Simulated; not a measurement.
**ReS2 (1T sheet): how robust is the cRPA U?**

Wanted: the sensitivity and cost of U and J for ReS2 (1T sheet).

Program: an electronic-structure code. Level of theory: constrained RPA on PBE, plane waves, PAW. Results are calculated unless marked as measured.

### 1. Set-up

The cell holds 3 atoms: 1 Re and 2 S. Its edges and angles: a = 3.103 Å, b = 3.103 Å, c = 29.617 Å, α = 90.0°, β = 90.0°, γ = 120.0°. Vacuum lies along c.

The structure was relaxed with PBE. The structure was generated from a model, not taken from a measurement. The runs that relaxed it are not among those shown. The program's search for lower electronic states was switched off, so nothing shows that the state found is the lowest. Spin-orbit coupling is left out unless a step names it. The default PAW set here is soft_2. Its files were made with PBE. The Coulomb interaction is cut off across the vacuum.

### 2. Base: Re t2g + anion p, bands v8 to c1, 6×6×1 mesh, medium accuracy

Constrained RPA screens the interaction with every transition except those inside the target bands, which a later many-body model would treat itself.

File input.yaml:

```yaml
crystal:
  lattice:
    - [0.0, 2.19441384, 2.19441384]
    - [2.19441384, -2.19441384, 0.0]
    - [17.09949059, 17.09949059, -17.09949059]
  atoms:
    - { symbol: Re, position: [0.0, 0.0, 0.3192165679] }
    - { symbol: S, position: [0.3333333333, 0.6666666667, 0.3742460389] }
    - { symbol: S, position: [0.6666666667, 0.3333333333, 0.2641870969] }
  periodic: [true, true, false]
kpoints:
  mp_grid: { grid: [12, 12, 1] }
hamiltonian:
  xc: pbe
scf:
  occupations: { method: gaussian, width: 0.08 }
  n_extra_bands: 19
  max_iter: 150
  lower_state_search: "off"
output:
  crpa:
    kmesh: [6, 6, 1]
    target_bands: [v8, c1]
    projections:
      - { species: Re, l: d, shell: 5, orbitals: [dxz, dyz, dxy] }
      - { species: S, l: p, shell: 3 }
  local_orbitals:
    kmesh: [12, 12, 1]
    orbitals:
      - { species: Re, l: d, shell: 5, orbitals: [dxz, dyz, dxy] }
      - { species: S, l: p, shell: 3 }
    window: { bands: [v8, c1] }
    seedname: lo
```

Started as:

```
$ dft run input.yaml --threads 8 --pin off --max-ram 14745MiB --backend cpu --events-out ev --progress --plain --runs-dir out
```

Numbers of over 12 decimals in the logs are rounded to 6 here.

Output:

```text
scf.n_extra_bands = 19 over 14 filled bands (N_el = 27.0): the run solves 33 bands
Engine: dft, aarch64-unknown-linux-gnu
Pseudopotentials: kind: paw
Pseudopotential: Re, paw, valence charge 15, recommended cutoff 420 eV (normal), Re.paw
Pseudopotential: S, paw, valence charge 6, recommended cutoff 420 eV (normal), S.paw
Functional definition: PBE
  parameter kappa = 0.804
  parameter beta = 0.066725
  exchange = pbe_x(kappa = kappa, mu = beta*pi^2/3)
  correlation = pbe_c(beta = beta)
Crystal: 3 atoms, lattice volume = 247.025 Å³
Basis set: ecut = 420 eV, 4779 PW (Γ)
Bands: 33, of which v1, the nominal top of the filled ones, is band 14 counted from 1 (13 counted from 0)
Symmetry: 12 space group operations
Space group: P-3m1 (ITA 164), of the structure as read, at distance tolerance 6.3e-5 Å
k-points: 19 of 144
Non-local potential: Re, projectors of the file, l = 0: 3, l = 1: 2, l = 2: 2, l = 3: 1
Non-local potential: S, projectors of the file, l = 0: 2, l = 1: 2, l = 2: 2
PAW form: soft (Blöchl's): semilocal exchange-correlation on the pseudo side does not see the compensation charge
PAW one-centre angular grid: Re, 590 points (default); XC on 64 Gauss nodes
PAW one-centre angular grid: S, 110 points (default); XC on 64 Gauss nodes
Initial density: superposition of atomic densities (neutral atoms: chi_scale 0, normalization atom), corrected by the library's trained network
Initial wavefunctions: pseudopotential atomic-orbital guess
Functional: x = pbe(κ = 0.804, μ = 0.219515), c = pbe(β = 0.066725)
SCF iter   1: F=—  HF=-12672.848960 eV  |F-HF|=—  |Δ(HF+E_count)|=         —  Δρ=5.36e-3  dr2=1.97e-1  ethr=1.77e-3  ⟨swp⟩=12.7  Hψ=5534  notcnv=0  defer=140
preconditioner: auto → LDOS  [metal: Δε(μ)=0.058 eV  Ē_g=14.102 eV  σ=0.080 eV  W_gap=0.36  n_scr=16 (ndim 8)  ℏωp=10.3 eV  f_vac=0.755  D(μ)=2.10/eV (n_scr^D=10)  β→1.0]
SCF iter   2: F=—  HF=-12672.824266 eV  |F-HF|=—  |Δ(HF+E_count)|=   2.47e-2  Δρ=1.55e-3  dr2=3.03e-3  ethr=7.30e-4  ⟨swp⟩=2.5  Hψ=940  notcnv=0  defer=249
SCF iter   3: F=—  HF=-12672.826248 eV  |F-HF|=—  |Δ(HF+E_count)|=   1.98e-3  Δρ=4.40e-4  dr2=1.16e-3  ethr=1.12e-5  ⟨swp⟩=3.5  Hψ=948  notcnv=0  defer=249
SCF iter   4: F=—  HF=-12672.826030 eV  |F-HF|=—  |Δ(HF+E_count)|=   2.18e-4  Δρ=1.71e-4  dr2=8.29e-5  ethr=4.28e-6  ⟨swp⟩=3.1  Hψ=792  notcnv=0  defer=249
SCF iter   5: F=—  HF=-12672.826019 eV  |F-HF|=—  |Δ(HF+E_count)|=   1.07e-5  Δρ=3.35e-5  dr2=2.69e-6  ethr=3.07e-7  ⟨swp⟩=3.4  Hψ=863  notcnv=0  defer=249
SCF iter   6: F=-12672.826020 eV  HF=-12672.826020 eV  |F-HF|=3.48e-8  |Δ(HF+E_count)|=   8.98e-7  Δρ=5.86e-6  dr2=7.77e-8  ethr=3.70e-10  ⟨swp⟩=19.0  Hψ=6652  notcnv=0
SCF 1 converged in 6 iterations: F = -12672.826020 eV  dr2 = 7.77e-8
[...]
NSCF: frozen V_eff on 22 k-points
[...]
cRPA screening: q 26/36 (q-point 12)
cRPA screening: q 28/36 (q-point 15)
cRPA screening: q 30/36 (q-point 16)
cRPA screening: q 34/36 (q-point 17)
cRPA screening: q 36/36 (q-point 22)
SCF converged after 6 iterations
Free energy (F): -12672.826020 eV
Harris-Foulkes:  -12672.826020 eV  (|F-HF|=3.48e-8)
Internal energy: -12672.818748 eV  (E = F + TS)
E sigma→0 (E₀):  -12672.822384 eV
Entropy (-TS):   -0.007272 eV (-2.424 meV/atom)
Fermi energy:    -5.026326 eV
--- Per-component energies (eV) ---
  E_band       = -670.518515
  E_kinetic    = 753.220925
  E_local      = -48982.933560  (includes V_loc(G=0)·N_el)
  E_nonlocal   = 106.700902
  E_hartree    = 24041.443893
  E_xc         = -597.121070
  E_vxc        = -477.666523  (∫ρ·V_xc dr)
  E_paw        = -9859.424556  (= ΣΔE_a)
  E_vpaw       = -152.756776  (= ΣTr[D̂ρ^β])
  E_aug_tail   = -0.000071  (compensation charges beyond the density's cutoff)
  E_ewald      = 21865.294788
  E_smearing   = -0.007272  (= −TS)
  E_closure    = 0.000000  (closes the sum)
  Σ components = -12672.826020   (vs F -12672.826020, Δ=0.00e0)
--- Band table (eV; the first three rows and the last of 19) ---
  k-point 0: bands = [... 10 lower, -6.9473, -6.5717, -6.5717, -5.1116, -5.1116, -2.0021, -2.0021, -0.7051, ... 15 higher]
  k-point 1: bands = [... 10 lower, -7.1403, -6.8368, -6.8208, -5.1717, -4.8873, -2.4017, -2.0658, -0.5145, ... 15 higher]
  k-point 2: bands = [... 10 lower, -7.6803, -7.2239, -6.9279, -5.1771, -4.5956, -2.9508, -2.1383, -0.0584, ... 15 higher]
  k-point 18: bands = [... 10 lower, -9.4417, -9.3272, -5.1310, -5.1310, -4.6984, -2.0829, -2.0829, 0.1710, ... 15 higher]
  the weakly bound empty levels are not read free of the cell's end (no_gap_told)
--- cRPA (band scheme, projected local orbitals): target bands 7..15 (1-based), 9 Wannier function(s), 6×6×1 mesh, 30 bands' worth read of 35 solved, ecut_chi 136.0 eV, v(q+G=0) probe_charge, pair densities all_electron ---
  χ-basis size per q: N_G = 819..915
  window electrons = 15.0000, filled by tetrahedron_uncorrected; constrained ε̄⁻¹(q = 0, 0) head = 0.591237; min gauge Gram eig = 0.3055
  Kanamori averages over each shell's own Wannier functions (sites counted from 0, functions from 1):
  Each shell's averages of U are screened by what lies outside the whole window alone: parameters of one model of all the shells.
    Site 0, 5D, 3 of 5 d orbitals (Wannier functions 1, 2, 3; wannier90's mr 2, 3, 5):
      screened: U = 3.9818 eV, U' = 3.1579 eV, J = 0.3857 eV
      screened, to within: U = 6.2e-3 eV, U' = 6.2e-3 eV, J = 5.9e-4 eV
      bare: V = 13.1875 eV, V' = 12.0507 eV, J = 0.5359 eV
    Site 1, 3P, 3 of 3 p orbitals (Wannier functions 4, 5, 6; wannier90's mr 1, 2, 3):
      screened: U = 3.8634 eV, U' = 2.9692 eV, J = 0.3405 eV
      screened, to within: U = 6.1e-3 eV, U' = 6.1e-3 eV, J = 6.7e-4 eV
      bare: V = 11.4448 eV, V' = 9.9073 eV, J = 0.5660 eV
    Site 2, 3P, 3 of 3 p orbitals (Wannier functions 7, 8, 9; wannier90's mr 1, 2, 3):
      screened: U = 3.8634 eV, U' = 2.9692 eV, J = 0.3405 eV
      screened, to within: U = 6.1e-3 eV, U' = 6.1e-3 eV, J = 6.7e-4 eV
      bare: V = 11.4448 eV, V' = 9.9073 eV, J = 0.5660 eV
  Hermiticity witness max|P − P†| over intra, direct and exchange elements: 1.24e-14 eV (screened), 8.90e-16 eV (bare)
  Reality witness max|Im| over intra, direct and exchange elements: 6.30e-12 eV (screened), 1.77e-11 eV (bare)
```

Elapsed: 93 s, on 8 threads of Arm Neoverse V2, shared host; peak memory 2.4 GiB.

Numbers from this step:

* U: 3.982 eV
* U prime (inter-orbital): 3.158 eV
* J: 0.3857 eV
* bare V: 13.19 eV
* bare J: 0.5359 eV
* stated bound on U: 0.006152 eV
* U over bare V: 0.3019
* electrons in the window: 15.00
* head of the constrained inverse dielectric matrix: 0.5912
* least eigenvalue of the projection's overlap: 0.3055
* target functions: 9
* bands in the sums: 30
* r.m.s. miss of the model bands: 0.001866 eV
* width of the target bands: 9.332 eV
* weight of the projected orbitals in the window: 0.9356

On the Re t2g shell, screening brings the on-site interaction from 13.2 eV down to U = 3.98 eV.

### 3. Changed: 9×9×1 mesh

input.yaml, as its differences from that of step 2:

```diff
@@ -21,3 +21,3 @@
   crpa:
-    kmesh: [6, 6, 1]
+    kmesh: [9, 9, 1]
     target_bands: [v8, c1]
@@ -26,8 +26 @@
       - { species: S, l: p, shell: 3 }
-  local_orbitals:
-    kmesh: [12, 12, 1]
-    orbitals:
-      - { species: Re, l: d, shell: 5, orbitals: [dxz, dyz, dxy] }
-      - { species: S, l: p, shell: 3 }
-    window: { bands: [v8, c1] }
-    seedname: lo
```

Output:

```text
[...]
Crystal: 3 atoms, lattice volume = 247.025 Å³
Basis set: ecut = 420 eV, 4779 PW (Γ)
Bands: 33, of which v1, the nominal top of the filled ones, is band 14 counted from 1 (13 counted from 0)
Symmetry: 12 space group operations
[...]
k-points: 19 of 144
[...]
SCF iter   1: F=—  HF=-12672.848960 eV  |F-HF|=—  |Δ(HF+E_count)|=         —  Δρ=5.36e-3  dr2=1.97e-1  ethr=1.77e-3  ⟨swp⟩=12.7  Hψ=5534  notcnv=0  defer=140
[...]
SCF iter   6: F=-12672.826020 eV  HF=-12672.826020 eV  |F-HF|=3.48e-8  |Δ(HF+E_count)|=   8.98e-7  Δρ=5.86e-6  dr2=7.77e-8  ethr=3.70e-10  ⟨swp⟩=19.0  Hψ=6652  notcnv=0
SCF 1 converged in 6 iterations: F = -12672.826020 eV  dr2 = 7.77e-8
[...]
NSCF: frozen V_eff on 12 k-points
[...]
cRPA screening: q 1/81
cRPA screening: q 2/81
cRPA screening: q 6/81 (q-point 3)
cRPA screening: q 10/81 (q-point 4)
cRPA screening: q 14/81 (q-point 5)
[...]
k-point 18: bands = [... 10 lower, -9.4417, -9.3272, -5.1310, -5.1310, -4.6984, -2.0829, -2.0829, 0.1710, ... 15 higher]
  the weakly bound empty levels are not read free of the cell's end (no_gap_told)
[...]
χ-basis size per q: N_G = 819..915
[...]
Site 0, 5D, 3 of 5 d orbitals (Wannier functions 1, 2, 3; wannier90's mr 2, 3, 5):
      screened: U = 3.9976 eV, U' = 3.1748 eV, J = 0.3852 eV
      screened, to within: U = 6.1e-3 eV, U' = 6.1e-3 eV, J = 5.7e-4 eV
      bare: V = 13.1574 eV, V' = 12.0220 eV, J = 0.5348 eV
    Site 1, 3P, 3 of 3 p orbitals (Wannier functions 4, 5, 6; wannier90's mr 1, 2, 3):
      screened: U = 3.8639 eV, U' = 2.9718 eV, J = 0.3398 eV
      screened, to within: U = 5.8e-3 eV, U' = 5.8e-3 eV, J = 6.2e-4 eV
      bare: V = 11.4196 eV, V' = 9.8840 eV, J = 0.5653 eV
    Site 2, 3P, 3 of 3 p orbitals (Wannier functions 7, 8, 9; wannier90's mr 1, 2, 3):
      screened: U = 3.8639 eV, U' = 2.9718 eV, J = 0.3398 eV
      screened, to within: U = 5.8e-3 eV, U' = 5.8e-3 eV, J = 6.2e-4 eV
      bare: V = 11.4196 eV, V' = 9.8840 eV, J = 0.5653 eV
[...]
[key lines of the parts left out:]
SCF converged after 6 iterations
Free energy (F): -12672.826020 eV
Fermi energy:    -5.026326 eV
```

It took 6.2 min on 8 threads; peak memory 2.5 GiB.

Numbers from this step:

```yaml
u: 3.998 eV
u_prime_inter_orbital: 3.175 eV
j: 0.3852 eV
bare_v: 13.16 eV
bare_j: 0.5348 eV
stated_bound_on_u: 0.006011 eV
u_over_bare_v: 0.3038
electrons_in_the_window: 15.00
head_of_the_constrained_inverse_dielectric_matrix: 0.6144
least_eigenvalue_of_the_projection_s_overlap: 0.3055
target_functions: 9
bands_in_the_sums: 30
width_of_the_target_bands: 9.332 eV
weight_of_the_projected_orbitals_in_the_window: 0.9356
```

On the Re t2g shell, screening brings the on-site interaction from 13.2 eV down to U = 4.00 eV.

### 4. Changed: accuracy high

input.yaml, as its differences from that of step 3:

```diff
@@ -21,3 +21,3 @@
   crpa:
-    kmesh: [9, 9, 1]
+    kmesh: [6, 6, 1]
     target_bands: [v8, c1]
@@ -26 +26,2 @@
       - { species: S, l: p, shell: 3 }
+    accuracy: high
```

Output:

```text
[...]
Crystal: 3 atoms, lattice volume = 247.025 Å³
Basis set: ecut = 420 eV, 4779 PW (Γ)
Bands: 33, of which v1, the nominal top of the filled ones, is band 14 counted from 1 (13 counted from 0)
Symmetry: 12 space group operations
[...]
k-points: 19 of 144
[...]
screened: U = 3.8640 eV, U' = 2.9696 eV, J = 0.3405 eV
      screened, to within: U = 6.1e-4 eV, U' = 6.1e-4 eV, J = 6.6e-5 eV
      bare: V = 11.4448 eV, V' = 9.9073 eV, J = 0.5660 eV
    Site 2, 3P, 3 of 3 p orbitals (Wannier functions 7, 8, 9; wannier90's mr 1, 2, 3):
      screened: U = 3.8640 eV, U' = 2.9696 eV, J = 0.3405 eV
      screened, to within: U = 6.1e-4 eV, U' = 6.1e-4 eV, J = 6.6e-5 eV
      bare: V = 11.4448 eV, V' = 9.9073 eV, J = 0.5660 eV
[...]
[key lines of the parts left out:]
SCF converged after 6 iterations
Free energy (F): -12672.826020 eV
Fermi energy:    -5.026326 eV
```

Elapsed: 2.7 min, on 8 threads; peak memory 2.5 GiB; 20 min of CPU time.

Numbers from this step:

```yaml
u: 3.983 eV
u_prime_inter_orbital: 3.158 eV
j: 0.3858 eV
bare_v: 13.19 eV
bare_j: 0.5359 eV
stated_bound_on_u: 5.82e-4 eV
u_over_bare_v: 0.3020
electrons_in_the_window: 15.00
head_of_the_constrained_inverse_dielectric_matrix: 0.5912
least_eigenvalue_of_the_projection_s_overlap: 0.3055
target_functions: 9
bands_in_the_sums: 30
width_of_the_target_bands: 9.332 eV
weight_of_the_projected_orbitals_in_the_window: 0.9356
```

On the Re t2g shell, screening brings the on-site interaction from 13.2 eV down to U = 3.98 eV.

### 5. Changed: accuracy low

input.yaml, as its differences from that of step 4:

```diff
@@ -26,2 +26,2 @@
       - { species: S, l: p, shell: 3 }
-    accuracy: high
+    accuracy: low
```

Output:

```text
[...]
Crystal: 3 atoms, lattice volume = 247.025 Å³
Basis set: ecut = 420 eV, 4779 PW (Γ)
Bands: 33, of which v1, the nominal top of the filled ones, is band 14 counted from 1 (13 counted from 0)
Symmetry: 12 space group operations
[...]
k-points: 19 of 144
[...]
screened: U = 3.8385 eV, U' = 2.9506 eV, J = 0.3387 eV
      screened, to within: U = 1.4e-1 eV, U' = 1.4e-1 eV, J = 1.1e-2 eV
      bare: V = 11.4448 eV, V' = 9.9073 eV, J = 0.5660 eV
    Site 2, 3P, 3 of 3 p orbitals (Wannier functions 7, 8, 9; wannier90's mr 1, 2, 3):
      screened: U = 3.8385 eV, U' = 2.9506 eV, J = 0.3387 eV
      screened, to within: U = 1.4e-1 eV, U' = 1.4e-1 eV, J = 1.1e-2 eV
      bare: V = 11.4448 eV, V' = 9.9073 eV, J = 0.5660 eV
[...]
[key lines of the parts left out:]
SCF converged after 6 iterations
Free energy (F): -12672.826020 eV
Fermi energy:    -5.026326 eV
```

It took 45 s on 8 threads; peak memory 2.3 GiB; 5.5 min of CPU time.

This step gave:

* U: 3.951 eV
* U prime (inter-orbital): 3.134 eV
* J: 0.3822 eV
* bare V: 13.19 eV
* bare J: 0.5359 eV
* stated bound on U: 0.1340 eV
* U over bare V: 0.2996
* electrons in the window: 15.00
* head of the constrained inverse dielectric matrix: 0.5911
* least eigenvalue of the projection's overlap: 0.3055
* target functions: 9
* bands in the sums: 30
* width of the target bands: 9.332 eV
* weight of the projected orbitals in the window: 0.9356

On the Re t2g shell, screening brings the on-site interaction from 13.2 eV down to U = 3.95 eV.

### 6. Changed: spin-orbit coupling, which the program doesn't serve

This step: constrained RPA on PBE with spin-orbit coupling, plane waves, PAW.

input.yaml, as its differences from that of step 5:

```diff
@@ -19,2 +19,5 @@
   lower_state_search: "off"
+magnetization:
+  noncollinear: true
+  spin_orbit: true
 output:
@@ -26,2 +29 @@
       - { species: S, l: p, shell: 3 }
-    accuracy: low
```

Output:

```text
Error: output.crpa with magnetization.noncollinear: true — the cRPA pipeline runs scalar-band solve channels only (unpolarised or collinear) — spinor oscillator elements are not implemented; use a collinear or unpolarised deck, or drop the output.crpa: request
```

The job ended after 0.02 s (8 threads; peak memory 0.033 GiB).

The program refused the input before any cycle.

The program's message: “Error: output.crpa with magnetization.noncollinear: true — the cRPA pipeline runs scalar-band solve channels only (unpolarised or collinear) — spinor oscillator elements are not implemented; use a col …”

The fault put into this input: spin-orbit coupling, which the program doesn't serve.

(Part 1 of 2 ends here.)

[Paths, hosts, dates, memory and timing lines, banners, echoed tables and standing remarks are left out of the program output.]

[Logs are printed without paths, hosts, clocks, repeated set-up lines and the standing remarks that a program may print on its own settings, such as how far it seeks lower states.]

[Runs of the session that timed out or met a known fault of the program may be left out.]

[Hosts, paths, dates, database ids (printed as entryN), source tags and the programs' standing remarks are cut or masked in the printed files.]
